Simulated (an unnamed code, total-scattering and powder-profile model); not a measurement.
**A powder scan of Na4ScBe**

Simulated profile: kinematic lines, pseudo-Voigt shape with a Gaussian part from the instrument and a Lorentzian part 0.9λ/(D cos θ) + 4ε tan θ from the sample; no absorption or asymmetry.

Set-up: Cu Kα1 X-rays, λ = 1.5406 Å; 5° to 65° in steps of 0.01°; instrument width H² = U tan²θ + V tan θ + W with U = 0.0198, V = -0.00751, W = 0.00787 deg²; strongest peak 3000 counts, Poisson noise, background 5 % of it at low angle. The phase is pure Na4ScBe. The structure is made up (other elements in a known structure type) and was relaxed with DFT (PBE) in that symmetry; it need not be stable. Peaks picked from the smoothed scan:

```csv
2θ (°),height,FWHM (°)
17.663,4.8,0.187
24.346,93.4,0.187
30.827,20.0,0.184
33.639,42.6,0.191
35.223,100.0,0.199
35.740,54.9,0.151
38.279,1.5,0.256
39.671,15.0,0.197
46.263,10.4,0.209
47.882,2.1,0.206
49.899,31.7,0.221
51.066,15.8,0.206
54.811,9.6,0.221
57.684,16.7,0.220
59.809,1.8,0.241
61.175,12.9,0.228
64.223,14.1,0.229
```

Picked widths are read at half the prominence, so those of peaks with close neighbours or at the end of the range are artefacts.

**Task.** Index the well-separated peaks and refine the cell.

On hexagonal axes (1/d² = 4(h² + hk + k²)/(3a²) + l²/c²) the peaks free of neighbours at other d are 17.663° = 100, 24.346° = 101, 30.827° = 110, 33.639° = 002, 35.223° = 111, 35.740° = 200, 39.671° = 201, 46.263° = 112, 47.882° = 210, 49.899° = 202, 51.066° = 211, 57.684° = 301, 59.809° = 212, 61.175° = 113. Least squares on the picked positions gives a = 5.7973 Å, c = 5.3244 Å, r.m.s. 0.0084° in 2θ. The other picked peaks are weak, overlap or lie at the end of the range, and are left out of the fit.

The simulation used a = 5.7967 Å, c = 5.3249 Å in P-6m2, with crystallites of 60 nm and microstrain 0.0002; 20 lines above 0.2 % of the strongest lie in the range and 17 maxima were picked. The fitted edges miss the true ones by up to 0.0006 Å.

In the true structure no condition holds for general hkl: the lattice is primitive. The space group sets no further condition on zones or rows. Absences alone leave P3, P-3, P312, P321, P3m1, P31m, P-31m, P-3m1, P6, P-6, P6/m, P622, P6mm, P-6m2, P-62m and P6/mmm; intensities must choose among them. The listed lines don't settle it: they also obey conditions that the true group lacks (for one, 00l: l=2n), since the lines that break them are weak, overlapped or out of range. Groups such as P6_3, P6_3/m and P6_322, each with conditions of its own, can't be excluded from this list.

Cost of the run (unnamed code, cell relaxation, PBE, Na4ScBe, 6 atoms, k-mesh 5×5×6, cutoff 420 eV): 19 s of wall time on 4 threads of Arm Neoverse V2, shared host.

[Logs are printed without paths, hosts, clocks, repeated set-up lines and the standing remarks that a program may print on its own settings, such as how far it seeks lower states.]

[A formula made up here can match a known compound.]
